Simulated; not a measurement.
**The stack of H-CC-F chair under F-CC-F chair, upper layer turned by 180° between two gates**

Wanted: Fermi level and gate voltage of the stack of H-CC-F chair under F-CC-F chair, upper layer turned by 180° as it is charged.

Method: plane-wave DFT, PBE-D3(BJ), built-in PAW.

## (1) Set-up

The cell holds 8 atoms: 3 F, 4 C and 1 H. Its edges and angles: a = 2.508 Å, b = 2.508 Å, c = 26.573 Å, α = 90.0°, β = 90.0°, γ = 120.0°. Regions: layer 1: H-CC-F chair, 4 atoms (1 F, 2 C and 1 H); layer 2: F-CC-F chair, 4 atoms (2 F and 2 C). Vacuum lies along c.

## (2) Relaxing the slab

The starting cell is a guess, so the in-plane lattice and the atoms are relaxed first, with the slab cut off from its images along the normal. The program lengthens the vector along the normal by itself, so c and the volume that it reports differ from the typed ones.

File input.yaml:

```yaml
crystal:
  lattice:
    - [2.508, 0.0, 0.0]
    - [-1.254, 2.1719917127, 0.0]
    - [0.0, 0.0, 26.5733333333]
  atoms:
    - { symbol: F, position: [0.6666666667, 0.3333333333, 0.3386853989] }
    - { symbol: C, position: [0.6666666667, 0.3333333333, 0.3887355745] }
    - { symbol: C, position: [0.3333333333, 0.6666666667, 0.4078023081] }
    - { symbol: H, position: [0.3333333333, 0.6666666667, 0.4480682388] }
    - { symbol: F, position: [0.6666666667, 0.3333333333, 0.5421475163] }
    - { symbol: C, position: [0.6666666667, 0.3333333333, 0.5921976919] }
    - { symbol: C, position: [0.0, 0.0, 0.6112644255] }
    - { symbol: F, position: [0.0, 0.0, 0.6613146011] }
  periodic: [true, true, false]
kpoints:
  mp_grid: { grid: [18, 18, 1] }
hamiltonian:
  xc: pbe
  dispersion: d3bj
scf:
  occupations: { method: fermi_dirac, width: 0.05 }
  convergence: { dr2_threshold: 1.0e-09 }
relax:
  f_tol: 0.004
  max_steps: 90
  cell: {}
output:
  write_potential: true
  write_density: true
  volumetric_format: npy
```

Launch:

```console
$ dft run input.yaml --threads 4 --pin off --max-ram 6144MiB --backend cpu --events-out ev --progress --plain --runs-dir out
```

Numbers of over 12 decimals in the logs are rounded to 6 here.

Output:

```text
Warning: crystal.periodic: the lattice vector that does not repeat stood 0.000° off the slab's normal, 26.573 Å along it as the deck builds it. The run solves the slab on a vector along the normal, 40.947 Å long, with every atom where it was (on the deck's vector they left 18.00 Å outside them, and the widest stretch free of ions among them is 2.50 Å). A fractional position that the run reports is one of the run's ce [...]
Warning: relax.cell: scf.convergence.dr2_threshold = 1e-9 eV is looser than the 2.31905090014e-10 eV advised for a relaxation that steers and ends on the stress (1e-10 eV for each atom of the cell: 8, times the square of relax.cell.stress_2d_tol = 0.05 N/m over 18.6 Å (the atoms' height at the walk's start and 5 Å past either face), 2.692e-2 GPa, over a crystal's default 0.05). What an SCF threshold leaves in a stress goes as its square root, and in the free energy as the threshold itself, and one threshold admits the most on a small cell: [figures from the program's tests cut] Set scf.convergence.dr2_threshold to 2.31905090014e-10 eV or tighter. [rest of the remark cut]
crystal.periodic: the lattice vector that does not repeat stood 0.000° off the slab's normal, 26.573 Å along it as the deck builds it. The run solves the slab on a vector along the normal, 40.947 Å long, with every atom where it was (on the deck's vector they left 18.00 Å outside them, and the widest stretch free of ions among them is 2.50 Å). A fractional position that the run reports is one of the run's cell, which [...]
Engine: dft, aarch64-unknown-linux-gnu
Pseudopotentials: kind: paw
Pseudopotential: F, paw, valence charge 7, recommended cutoff 420 eV (normal), F.paw
Pseudopotential: C, paw, valence charge 4, recommended cutoff 420 eV (normal), C.paw
Pseudopotential: H, paw, valence charge 1, recommended cutoff 420 eV (normal), H.paw
Functional definition: PBE
  parameter kappa = 0.804
  parameter beta = 0.066725
  exchange = pbe_x(kappa = kappa, mu = beta*pi^2/3)
  correlation = pbe_c(beta = beta)
Crystal: 8 atoms, lattice volume = 223.051 Å³
Basis set: ecut = 420 eV, 4343 PW (Γ), exchange–correlation on 36×36×576 points (8 copies of the dense FFT grid, shifted against one another)
Bands: 27, of which v1, the nominal top of the filled ones, is band 19 counted from 1 (18 counted from 0)
Symmetry: 6 space group operations
Space group: P3m1 (ITA 156), of the structure as read, at distance tolerance 6.1e-5 Å
k-points: 37 of 324 (time reversal used)
Non-local potential: F, projectors of the file, l = 0: 2, l = 1: 2, l = 2: 1
Non-local potential: C, projectors of the file, l = 0: 2, l = 1: 2, l = 2: 1
Non-local potential: H, projectors of the file, l = 0: 2, l = 1: 1
PAW form: soft (Blöchl's): semilocal exchange-correlation on the pseudo side does not see the compensation charge
PAW one-centre angular grid: F, 110 points (default); XC on 64 Gauss nodes
PAW one-centre angular grid: C, 110 points (default); XC on 64 Gauss nodes
PAW one-centre angular grid: H, 110 points (default); XC on 64 Gauss nodes
Initial density: superposition of atomic densities (neutral atoms: chi_scale 0, normalization atom), corrected by the library's trained network
Initial wavefunctions: pseudopotential atomic-orbital guess
Functional: x = pbe(κ = 0.804, μ = 0.219515), c = pbe(β = 0.066725)
SCF iter   1: F=—  HF=-3441.919533 eV  |F-HF|=—  |Δ(HF+E_count)|=         —  Δρ=5.03e-3  dr2=2.71e-1  ethr=1.77e-3  ⟨swp⟩=12.1  Hψ=8018  notcnv=0  defer=25
preconditioner: auto → Resta (q_TF=auto, 2.031 Å⁻¹)  ε∞=1.7  [insulator: Δε(μ)=2.368 eV  Ē_g=18.924 eV  σ=0.050 eV  W_gap=1.00  n_scr=26 (ndim 8)  ℏωp=15.3 eV  f_vac=0.725  D(μ)=0.00/eV (n_scr^D=0)  ε∞_Penn≈1.7  vacuum switching on, ρ_ref=2.6e-2 e/Å³]
SCF iter   2: F=—  HF=-3441.849266 eV  |F-HF|=—  |Δ(HF+E_count)|=   7.03e-2  Δρ=5.22e-3  dr2=7.30e-2  ethr=7.13e-4  ⟨swp⟩=4.7  Hψ=2211  notcnv=0  defer=91
preconditioner: auto → LDOS  [metal: Δε(μ)=0.101 eV  Ē_g=16.500 eV  σ=0.050 eV  W_gap=0.38  n_scr=26 (ndim 8)  ℏωp=14.5 eV  f_vac=0.726  D(μ)=0.24/eV (n_scr^D=4)  β→1.0]
SCF iter   3: F=—  HF=-3441.841315 eV  |F-HF|=—  |Δ(HF+E_count)|=   7.95e-3  Δρ=1.52e-3  dr2=3.40e-2  ethr=1.92e-4  ⟨swp⟩=3.9  Hψ=2388  notcnv=0  defer=91
SCF iter   4: F=—  HF=-3441.840179 eV  |F-HF|=—  |Δ(HF+E_count)|=   1.14e-3  Δρ=2.30e-3  dr2=2.84e-2  ethr=8.96e-5  ⟨swp⟩=4.3  Hψ=2027  notcnv=0  defer=91
SCF iter   5: F=—  HF=-3441.836265 eV  |F-HF|=—  |Δ(HF+E_count)|=   3.91e-3  Δρ=9.58e-4  dr2=1.99e-2  ethr=7.48e-5  ⟨swp⟩=2.9  Hψ=1750  notcnv=0  defer=95
SCF iter   6: F=—  HF=-3441.835004 eV  |F-HF|=—  |Δ(HF+E_count)|=   1.26e-3  Δρ=3.42e-4  dr2=2.24e-3  ethr=5.24e-5  ⟨swp⟩=2.4  Hψ=1194  notcnv=0  defer=95
SCF iter   7: F=—  HF=-3441.835009 eV  |F-HF|=—  |Δ(HF+E_count)|=   5.05e-6  Δρ=2.23e-4  dr2=9.19e-4  ethr=5.89e-6  ⟨swp⟩=2.6  Hψ=1933  notcnv=0  defer=93
SCF iter   8: F=—  HF=-3441.834963 eV  |F-HF|=—  |Δ(HF+E_count)|=   4.61e-5  Δρ=1.37e-4  dr2=4.48e-4  ethr=2.42e-6  ⟨swp⟩=1.8  Hψ=1101  notcnv=0  defer=93
SCF iter   9: F=—  HF=-3441.834921 eV  |F-HF|=—  |Δ(HF+E_count)|=   4.14e-5  Δρ=2.34e-5  dr2=1.22e-6  ethr=1.18e-6  ⟨swp⟩=1.7  Hψ=1127  notcnv=0  defer=93
SCF iter  10: F=—  HF=-3441.835042 eV  |F-HF|=—  |Δ(HF+E_count)|=   1.21e-4  Δρ=3.70e-5  dr2=2.47e-6  ethr=3.22e-9  ⟨swp⟩=3.8  Hψ=2421  notcnv=0  defer=93
SCF iter  11: F=—  HF=-3441.835042 eV  |F-HF|=—  |Δ(HF+E_count)|=   4.95e-7  Δρ=7.51e-6  dr2=6.19e-7  ethr=3.22e-9  ⟨swp⟩=2.8  Hψ=1771  notcnv=0  defer=93
SCF iter  12: F=—  HF=-3441.835042 eV  |F-HF|=—  |Δ(HF+E_count)|=  5.49e-10  Δρ=2.02e-6  dr2=1.99e-8  ethr=1.63e-9  ⟨swp⟩=1.9  Hψ=1287  notcnv=0  defer=93
SCF iter  13: F=—  HF=-3441.835042 eV  |F-HF|=—  |Δ(HF+E_count)|=   2.70e-8  Δρ=1.83e-6  dr2=4.81e-9  ethr=5.25e-11  ⟨swp⟩=3.2  Hψ=2078  notcnv=0  defer=93
SCF iter  14: F=-3441.835042 eV  HF=-3441.835042 eV  |F-HF|=4.60e-10  |Δ(HF+E_count)|=  1.53e-10  Δρ=3.05e-7  dr2=5.04e-10  ethr=2.63e-12  ⟨swp⟩=10.1  Hψ=8259  notcnv=0
SCF 1 converged in 14 iterations: F = -3441.835042 eV  dr2 = 5.04e-10
  greatest PAW one-centre occupation: 0.935 electrons in one spin orbital (limit 2), on the F atom at site 0 (counted from 0), in its partial waves of l = 0
relax step   1: F+E_penalty+E_count = -3441.83504185 eV  Δ(F+E_penalty+E_count) = +0.000e0 eV  max|allowed force component| = 1.944e0 eV/Å  Δτ_max = 0.0000 Å  P = +17.580 N/m  Ω = 223.051 Å³  fix = [c, alpha, beta]  reactions: c +0.000 N/m  (14 SCF iters, accepted)
Crystal: 8 atoms, lattice volume = 231.931 Å³
[...]
relax step   7: F+E_penalty+E_count = -3442.13153012 eV  Δ(F+E_penalty+E_count) = -3.410e-2 eV  max|allowed force component| = 5.458e-3 eV/Å  Δτ_max = 0.0000 Å  P = +1.226 N/m  Ω = 235.149 Å³  fix = [c, alpha, beta]  reactions: c +0.000 N/m  stress off target by 1.23e0 N/m on what of the cell is left free  SCF on the basis re-selected at this cell (its energy is not comparable with the rows above)  (7 SCF iters)
relax step   8: F+E_penalty+E_count = -3442.13077214 eV  Δ(F+E_penalty+E_count) = +7.580e-4 eV  max|allowed force component| = 2.022e-2 eV/Å  Δτ_max = 0.0021 Å  P = +0.183 N/m  Ω = 236.037 Å³  energy of the carried Pulay correction = -1.698e-3 eV  fix = [c, alpha, beta]  reactions: c +0.000 N/m  (7 SCF iters, accepted)
relax step   9: F+E_penalty+E_count = -3442.13048748 eV  Δ(F+E_penalty+E_count) = +2.847e-4 eV  max|allowed force component| = 7.265e-4 eV/Å  Δτ_max = 0.0005 Å  P = -0.007 N/m  Ω = 236.198 Å³  energy of the carried Pulay correction = -2.012e-3 eV  fix = [c, alpha, beta]  reactions: c -0.000 N/m  (6 SCF iters, accepted)
relax step  10: F+E_penalty+E_count = -3442.13049909 eV  Δ(F+E_penalty+E_count) = -1.161e-5 eV  max|allowed force component| = 3.022e-4 eV/Å  Δτ_max = 0.0010 Å  P = -0.001 N/m  Ω = 236.193 Å³  energy of the carried Pulay correction = -2.001e-3 eV  fix = [c, alpha, beta]  reactions: c -0.000 N/m  (6 SCF iters, accepted)
iter 1 solved again at ethr=3.84e-7 eV; its pass at ethr=3.10e-3 eV (dr2=1.46e-4 eV) is discarded
SCF iter   1: F=—  HF=-3442.132099 eV  |F-HF|=—  |Δ(HF+E_count)|=         —  Δρ=4.12e-5  dr2=3.71e-7  ethr=3.84e-7  ⟨swp⟩=5.5  Hψ=12230  notcnv=0
preconditioner: auto → LDOS  [metal: Δε(μ)=0.091 eV  Ē_g=17.641 eV  σ=0.050 eV  W_gap=0.40  n_scr=26 (ndim 8)  ℏωp=14.8 eV  f_vac=0.728  D(μ)=0.33/eV (n_scr^D=6)  β→1.0]
SCF iter   2: F=—  HF=-3442.132485 eV  |F-HF|=—  |Δ(HF+E_count)|=   3.86e-4  Δρ=1.31e-5  dr2=2.15e-7  ethr=9.75e-10  ⟨swp⟩=4.2  Hψ=3169  notcnv=0  defer=1
SCF iter   3: F=—  HF=-3442.132481 eV  |F-HF|=—  |Δ(HF+E_count)|=   4.06e-6  Δρ=4.82e-6  dr2=2.76e-8  ethr=5.66e-10  ⟨swp⟩=2.1  Hψ=1737  notcnv=0  defer=1
SCF iter   4: F=—  HF=-3442.132485 eV  |F-HF|=—  |Δ(HF+E_count)|=   3.38e-6  Δρ=7.51e-7  dr2=1.23e-9  ethr=7.26e-11  ⟨swp⟩=3.5  Hψ=2281  notcnv=0  defer=1
iter 5 met the thresholds in force, and the SCF goes on: an eigenvalue changes by 10.16 meV, over its tolerance of 1.09 meV (output.eigenvalues, Limitations)
SCF iter   5: F=-3442.132485 eV  HF=-3442.132485 eV  |F-HF|=1.21e-7  |Δ(HF+E_count)|=   4.53e-7  Δρ=2.05e-7  dr2=9.19e-11  ethr=2.63e-12  ⟨swp⟩=19.2  Hψ=9202  notcnv=0
iter 6 met the thresholds in force, and the SCF goes on: an eigenvalue changes by 1.33 meV, over its tolerance of 1.02 meV (output.eigenvalues, Limitations)
SCF iter   6: F=-3442.132485 eV  HF=-3442.132485 eV  |F-HF|=1.77e-8  |Δ(HF+E_count)|=   1.03e-7  Δρ=5.74e-8  dr2=4.80e-12  ethr=1.00e-12  ⟨swp⟩=10.7  Hψ=6916  notcnv=0
Mixer restart at iter 6: flushing history
SCF iter   7: F=-3442.132485 eV  HF=-3442.132485 eV  |F-HF|=1.88e-10  |Δ(HF+E_count)|=   1.75e-8  Δρ=8.45e-8  dr2=2.57e-10  ethr=1.00e-12  ⟨swp⟩=9.7  Hψ=6883  notcnv=0
SCF 11 converged in 7 iterations: F = -3442.132485 eV  dr2 = 2.57e-10
relax step  11: F+E_penalty+E_count = -3442.13248532 eV  Δ(F+E_penalty+E_count) = -1.986e-3 eV  max|allowed force component| = 6.773e-4 eV/Å  Δτ_max = 0.0000 Å  P = +0.028 N/m  Ω = 236.193 Å³  fix = [c, alpha, beta]  reactions: c +0.000 N/m  stress off target by 2.81e-2 N/m on what of the cell is left free  SCF on the basis re-selected at this cell (its energy is not comparable with the rows above)  (7 SCF iters)
basis re-selected at this cell: Δ(F+E_penalty+E_count) = -1.986e-3 eV, ΔP = +0.029 N/m vs the last step (what re-selecting the basis moved, of the pressure what is left beyond the Pulay correction that the steps carried, after the strain that the cell walked since its last selection, with what the two solves' SCF thresholds leave and, on support functions, any second-order correction that the steps lacked; it is no m [...]
WARN: The output density's exchange-correlation potential varies sharply where the density is thin. Do not read a vacuum level from v_tot or v_xc, or from such a field of the output density. On a cell that repeats whose density bears no net charge and no dipole along the vacuum's axis use v_es (v_loc + v_h of the components); under efield.dipole_correction with no amplitude use v_es + v_field, which holds any externa [...]
SCF converged after 7 iterations
an eigenvalue changed by more than its tolerance at an iteration that met the thresholds in force, so the SCF went on 2 times, its first undamped step at iteration 6: the last check found none over its tolerance
Free energy (F): -3442.132485 eV
Harris-Foulkes:  -3442.132485 eV  (|F-HF|=1.88e-10)
Internal energy: -3442.129871 eV  (E = F + TS)
E sigma→0 (E₀):  -3442.131178 eV
Entropy (-TS):   -0.002614 eV (-0.327 meV/atom)
Fermi energy:    -6.436626 eV
--- Per-component energies (eV) ---
  E_band       = -668.270901
  E_kinetic    = 993.201912
  E_local      = -151622.299235  (includes V_loc(G=0)·N_el)
  E_nonlocal   = 327.757064
  E_hartree    = 75205.892969
  E_xc         = -438.803148
  E_vxc        = -554.511446  (∫ρ·V_xc dr)
  E_paw        = -997.957036  (= ΣΔE_a)
  E_vpaw       = -224.210021  (= ΣTr[D̂ρ^β])
  E_aug_tail   = 0.004784  (compensation charges beyond the density's cutoff)
  E_ewald      = 73090.713142
  E_disp       = -0.640324  (pairwise vdW)
  E_smearing   = -0.002614  (= −TS)
  E_closure    = -0.000000  (closes the sum)
  Σ components = -3442.132485   (vs F -3442.132485, Δ=0.00e0)
--- Forces (eV/Å), atoms counted from 1 ---
  atom   1  F     -0.00000000    -0.00000000    -0.00027247
  atom   2  C      0.00000000     0.00000000    -0.00003944
  atom   3  C      0.00000000    -0.00000000     0.00067723
  atom   4  H      0.00000000     0.00000000    -0.00027108
  atom   5  F      0.00000000     0.00000000    -0.00011080
  atom   6  C      0.00000000    -0.00000000    -0.00016716
  atom   7  C      0.00000000     0.00000000     0.00028829
  atom   8  F     -0.00000000    -0.00000000    -0.00010483
  max |Σ_I F_I| component: 2.57e-7 eV/Å
--- 2D stress c σ (N/m, compression-positive) ---
        0.028112      -0.000000      -0.000000
        0.000000       0.028112       0.000000
       -0.000000       0.000000       0.000000
  P = ½ c Tr σ = 0.0281 N/m
--- Band table (eV; the first three rows and the last of 37) ---
  k-point 0: bands = [... 15 lower, -9.5507, -9.5507, -6.5552, -6.4209, -6.4209, -2.2637, -2.2224, -2.2224, ... 4 higher]
  k-point 1: bands = [... 15 lower, -9.6977, -9.6100, -6.6686, -6.5119, -6.3785, -2.2475, -2.1185, -2.0080, ... 4 higher]
  k-point 2: bands = [... 15 lower, -10.0145, -9.7816, -7.2654, -6.7433, -5.9689, -2.1887, -1.8625, -1.6015, ... 4 higher]
  k-point 36: bands = [... 15 lower, -12.4905, -12.2813, -9.7446, -8.8509, -0.9427, -0.7839, 1.2865, 1.7935, ... 4 higher]
  the weakly bound empty levels are not read free of the cell's end (no_gap_told)
--- Relaxed structure (9 steps of the walk, 9 accepted, 2 SCFs on fresh bases) ---
  F+E_penalty+E_count = -3442.13248532 eV   max|allowed force component| = 6.773e-4 eV/Å   (the final SCF, on the basis selected at the relaxed cell)
  cell:  # Å, volume = 236.1927 Å³
    - [2.580825, 0.0, 0]
    - [-1.290413, 2.235060, 0]
    - [0, 0, 40.946667]
  atoms:
    - { symbol: F, position: [0.666667, 0.333333, 0.220164] }
    - { symbol: C, position: [0.666667, 0.333333, 0.253704] }
    - { symbol: C, position: [0.333333, 0.666667, 0.265349] }
    - { symbol: H, position: [0.333333, 0.666667, 0.292270] }
    - { symbol: F, position: [0.666667, 0.333333, 0.349936] }
    - { symbol: C, position: [0.666667, 0.333333, 0.383568] }
    - { symbol: C, position: [1.3766284126376801e-17, -9.251858538489107e-17, 0.395510] }
    - { symbol: F, position: [1.6958282660461867e-17, -9.251858538489107e-17, 0.429047] }
```

Wall time 63 s (4 threads of Arm Neoverse V2, shared host); peak memory 0.61 GiB.

The steps of the relaxation:

| step | energy less that of the first step (eV) | largest force component (eV/Å) | volume (Å³) |
| --- | --- | --- | --- |
| 1 | 0.0000 | 1.9436 | 223.05 |
| 2 | -0.2270 | 0.9270 | 231.93 |
| 3 | -0.2616 | 0.2619 | 234.78 |
| 4 | -0.2618 | 0.0396 | 235.41 |
| 5 | -0.2622 | 0.0246 | 235.22 |
| 6 | -0.2624 | 0.0028 | 235.15 |
| 7* | -0.2965 | 0.0055 | 235.15 |
| 8 | -0.2957 | 0.0202 | 236.04 |
| 9 | -0.2954 | 0.0007 | 236.20 |
| 10 | -0.2955 | 0.0003 | 236.19 |
| 11* | -0.2974 | 0.0007 | 236.19 |

Relaxation steps marked * repeat the geometry before them on a plane-wave basis chosen anew for their cell, so energy and pressure can jump there.

The run keeps the 6 symmetry operations that it works with, so distortions that break them were not tested.

| cell as run | before | after | change |
| --- | --- | --- | --- |
| a (Å) | 2.508 | 2.581 | +2.9 % |
| b (Å) | 2.508 | 2.581 | +2.9 % |

The atoms that moved most (Å, along periodic axes as changes of fractional coordinates times the final cell, across vacuum about the mean position):

| atom | dx | dy | dz | length |
| --- | --- | --- | --- | --- |
| F5 | 0.000 | 0.000 | -0.078 | 0.078 |
| H4 | 0.000 | 0.000 | 0.061 | 0.061 |
| C2 | 0.000 | 0.000 | 0.058 | 0.058 |
| C7 | 0.000 | 0.000 | -0.049 | 0.049 |
| C6 | 0.000 | 0.000 | -0.031 | 0.031 |
| C3 | 0.000 | 0.000 | 0.029 | 0.029 |
| F1 | 0.000 | 0.000 | 0.015 | 0.015 |
| F8 | 0.000 | 0.000 | -0.005 | 0.005 |

Final coordinates:

```cif
data_structure
_symmetry_space_group_name_H-M 'P 1'
_symmetry_Int_Tables_number 1
_cell_length_a 2.5808
_cell_length_b 2.5808
_cell_length_c 40.9467
_cell_angle_alpha 90.000
_cell_angle_beta 90.000
_cell_angle_gamma 120.000
_cell_volume 236.19
loop_
_atom_site_label
_atom_site_type_symbol
_atom_site_fract_x
_atom_site_fract_y
_atom_site_fract_z
_atom_site_occupancy
F1 F 0.66667 0.33333 0.22016 1
C2 C 0.66667 0.33333 0.25370 1
C3 C 0.33333 0.66667 0.26535 1
H4 H 0.33333 0.66667 0.29227 1
F5 F 0.66667 0.33333 0.34994 1
C6 C 0.66667 0.33333 0.38357 1
C7 C 0.00000 0.00000 0.39551 1
F8 F 0.00000 0.00000 0.42905 1
```

This step gave:

| Item | Value |
| --- | --- |
| energy at zero smearing | -3442.1312 eV |

The lattice constant a goes from 2.508 to 2.581 Å.

[end of part 1 of 4]

[Logs are printed without paths, hosts, clocks, repeated set-up lines and the standing remarks that a program may print on its own settings, such as how far it seeks lower states.]

[Hosts, paths, dates, database ids (printed as entryN), source tags and the programs' standing remarks are cut or masked in the printed files.]

[Maps of the electrostatic potential energy from the program leave out the sawtooth potential of an applied field or a dipole correction, so their vacuum need not be flat; planar profiles and work functions include it.]
